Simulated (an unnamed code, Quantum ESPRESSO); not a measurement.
## InAs (111), zinc blende: biaxial strain and the free axis

A thin film takes the in-plane lattice of its substrate and is free along the normal. How do the free axis and the stress follow the misfit? The strained cell has c along the film normal; unstrained it is a = 4.3066 Å, b = 4.3066 Å, c = 10.5490 Å, α = 90.00°, β = 90.00°, γ = 120.00°, with 6 atoms.

Calculated with Quantum ESPRESSO 7.5, PBEsol, PseudoDojo 0.4.1 norm-conserving potentials, cutoff 1170 eV, Fermi–Dirac smearing 0.02 eV, k-mesh 8×8×3, no spin polarisation, no spin-orbit coupling.

Relaxed positions at 0 %:

```
atom       x       y       z
  In  0.0000  0.0000  0.0000
  In  0.3333  0.6667  0.3333
  In  0.6667  0.3333  0.6667
  As  0.0000  0.0000  0.7500
  As  0.3333  0.6667  0.0833
  As  0.6667  0.3333  0.4167
```

```csv
ε∥ (%),a (Å),c (Å),ε⊥ (%),"σ (GPa, tension positive)"
−3,4.1774,10.7544,1.947,−3.77
−2,4.2205,10.6841,1.280,−2.45
−1,4.2636,10.6158,0.633,−1.19
0,4.3066,10.5490,0.000,−0.01
1,4.3497,10.4806,−0.648,1.07
3,4.4358,10.3566,−1.824,3.08
```

**Question.** Fit both responses and give the free strain and the stress at +2 %, a row left out above.

Least squares with y = y0 + y1 ε + y2 ε² (ε in %) gives ε⊥ = −0.010 + (−0.6296) ε + (0.0079) ε² and σ = −0.02 + (1.141) ε + (−0.036) ε² GPa. The linear terms put the ratio of free to applied strain at −0.630 and the biaxial modulus at 114 GPa.

At +2 % the free strain comes out as −1.238 %. The run itself gives −1.255 %, so the estimate misses by 0.017 %; the fitted rows themselves lie up to 0.016 % off the law.

The stress comes out as 2.12 GPa. The run itself gives 2.11 GPa, so the estimate misses by 0.01 GPa, a rounding's worth.

The negative ε² term means that the crystal stiffens in compression and softens in tension.

The same fit over all rows at other levels or in other programs gives the strain ratio = −0.632 with PBEsol (Quantum ESPRESSO, GBRV) and −0.630 with PBEsol (unnamed code).

Measured cost of this study's runs, whether or not they are used above (PBEsol, InAs), on shared hosts:

| program | run | atoms | k-mesh | cutoff | hardware | runs | wall time |
| --- | --- | --- | --- | --- | --- | --- | --- |
| unnamed code | cell relaxation | 2 | 8×8×8 | 600 eV | 8 threads of Arm Neoverse N1 | 1 | 5.2 s |
| unnamed code | cell relaxation | 6 | 8×8×3 | 600 eV | 8 threads of Arm Neoverse N1 | 4 | 17 to 28 s each |
| unnamed code | cell relaxation and bands | 6 | 8×8×3 | 600 eV | 8 threads of Arm Neoverse N1 | 3 | 40 to 74 s each |

[Logs are printed without paths, hosts, clocks, repeated set-up lines and the standing remarks that a program may print on its own settings, such as how far it seeks lower states.]
